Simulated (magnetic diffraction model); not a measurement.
# Solving a magnetic structure from powder neutron data: FeCoI6

Space group R-3 (no. 148), a = 7.5170 Å, c = 21.2080 Å.

```csv
site,atom,x,y,z
18f,I,0.6775,0.0342,0.2536
3a,Co,0,0,0
3b,Fe,1/3,2/3,1/6
```

This is a made-up structure (elements placed in a structure type, unrelaxed), so the numbers test the method and describe no known phase.

Only Co and Fe are taken to order (form factors of Co3+ and Fe3+); orders and moment sizes are assumed, and not adapted to the symmetry. Radiation: neutrons of λ = 1.909 Å, 5° to 45°; isotropic B of 0.2 Å² (I), 0.23 Å² (Co) and 0.21 Å² (Fe). Simulated constant-wavelength pattern: nuclear and magnetic terms add, the magnetic one as |2.695 fm × Σ f S⊥ exp(2πi Q·r) exp(−B s²)|², summed over all Q at one angle with the factor 1/(sin²θ cos θ). For collinear order S is the moment m, which repeats by lattice and centring translations R with the sign exp(−2πi k·R). Free-ion form factors, Sears's scattering lengths of 1992, no absorption; a label names one of the reflections at its angle. The strongest nuclear line in the range is 100, and lines under 0.2 are left out.

Above the ordering temperature:

```csv
2θ (°),index,I
15.52,(0 0 3),2.2
17.64,(1 0 1),2.7
19.81,(0 1 2),30.2
26.85,(1 0 4),12.8
29.42,(1 1 0),0.9
31.16,(0 1 5),8.0
31.33,(0 0 6),9.4
33.43,(1 1 3),100.0
34.52,(0 2 1),11.0
35.73,(2 0 2),6.9
40.25,(0 2 4),6.8
40.67,(1 0 7),5.1
43.52,(1 1 6),60.2
```

Below it (cell unchanged):

```csv
2θ (°),I
15.52,2.2
17.64,4.2
19.81,73.4
26.85,24.7
29.42,24.7
31.16,8.1
31.33,9.4
33.43,100.5
34.52,11.3
35.73,20.2
40.25,14.5
40.67,5.1
43.52,68.2
```

**Question.** Find the propagation vector, then choose among these models:
A. collinear moments along [101], 3.07 μB on Co and 4.14 μB on Fe; signs + at (0, 0, 0), − at (1/3, 2/3, 1/6)
B. collinear moments along [101], 3.07 μB on Co and 4.14 μB on Fe; signs + at (0, 0, 0), + at (1/3, 2/3, 1/6)
C. collinear moments along [001], 3.07 μB on Co and 4.14 μB on Fe; signs + at (0, 0, 0), − at (1/3, 2/3, 1/6)
D. collinear moments along [001], 3.07 μB on Co and 4.14 μB on Fe; signs + at (0, 0, 0), + at (1/3, 2/3, 1/6)

No line moves, and magnetic intensity falls on nuclear lines such as the one at 19.81°, so the magnetic cell equals the chemical primitive cell: k = 0.

Magnetic intensity, observed (below minus above) and for each model:

| 2θ (°) | index | observed | A | B | C | D |
| --- | --- | --- | --- | --- | --- | --- |
| 17.64 | (1 0 1) | 1.5 | 66.9 | 1.4 | 70.0 | 1.5 |
| 19.81 | (0 1 2) | 43.2 | 0.9 | 42.6 | 0.9 | 43.2 |
| 26.85 | (1 0 4) | 11.8 | 0.3 | 13.2 | 0.2 | 11.8 |
| 29.42 | (1 1 0) | 23.8 | 0.5 | 22.5 | 0.5 | 23.8 |
| 33.43 | (1 1 3) | 0.5 | 26.3 | 0.5 | 27.0 | 0.5 |
| 34.52 | (0 2 1) | 0.3 | 14.7 | 0.3 | 15.6 | 0.3 |
| 35.73 | (2 0 2) | 13.3 | 0.2 | 12.7 | 0.3 | 13.3 |
| 43.52 | (1 1 6) | 8.0 | 0.2 | 8.5 | 0.1 | 8.0 |

Model D matches.

The structure used: k = (0 0 0), collinear moments along [001], 3.07 μB on Co and 4.14 μB on Fe; signs + at (0, 0, 0), + at (1/3, 2/3, 1/6).

[Logs are printed without paths, hosts, clocks, repeated set-up lines and the standing remarks that a program may print on its own settings, such as how far it seeks lower states.]
